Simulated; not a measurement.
# Calculated records

Hybrid functionals on random alloy of the monolayer 2H MoS2-MoSe2 line, x = 0.12 (75 atoms). The cell holds 75 atoms: 25 Mo, 44 S and 6 Se. Its edges and angles: a = 15.988 Å, b = 15.987 Å, c = 18.500 Å, α = 90.0°, β = 90.0°, γ = 120.0°. It derives from MoS2 (monolayer 2H MoS2-MoSe2) and MoSe2, repeated 5×5×1. monolayer 2H MoS2-MoSe2: 75 atoms, 6 of 50 S sites given to Se at random, cell and internal coordinates interpolated linearly between the end members (Vegard's rule); not relaxed, displaced by a Gaussian of 0.02 A. Lattice constants are starting values near those of PBE. Vacuum lies along c. The calculation used Kohn-Sham DFT, PBE, PAW (set soft_2), plane waves (and 3 further levels or steps), with cutoff 420 eV, 1×1×1 k-mesh, fixed occupations, threads 8, repeats 1×1×1, PAW set soft 2 in one of its runs. The free energy per atom is -2619.5811 eV/atom, the r.m.s. force component is 0.6992 eV/Å and the spacing of highest filled and lowest empty level is 1.93 eV. The potential in mid-vacuum, over the Fermi level is 5.906 eV and the wall time of the 4 DFT runs is 11 min. It took 4 runs, 11 min in all on 8 threads of Arm Neoverse V2, shared host (the runs of this entry). In order of size, the gap is 1.91 eV (LDA), 1.93 eV (PBEsol), 1.93 eV (PBE) and 2.54 eV (HSE06). Among the changes of functional, dispersion, potentials or spin set against this reference, functional LDA moves the forces most, by 291 meV/Å r.m.s. (42 %). One k-point samples the zone, so gaps and level spacings can miss the band edges. The potential stands 5.93 eV above the highest filled level over the upper face and 5.88 eV under the lower one, a reading of the ionisation potential at this level on the run's k-points, but a rough one: there is no dipole correction, and the values are taken inside the vacuum, not at the faces. The geometry was built by rule, was displaced at random and isn't relaxed at this level: its force components are 0.70 eV/Å r.m.s. The host structure and its lattice constant were typed by rule, without a check against the phase diagram. Only the Γ point is sampled, in a cell whose shortest periodic width is 14 Å.

[Hosts, paths, dates, database ids (printed as entryN), source tags and the programs' standing remarks are cut or masked in the printed files.]
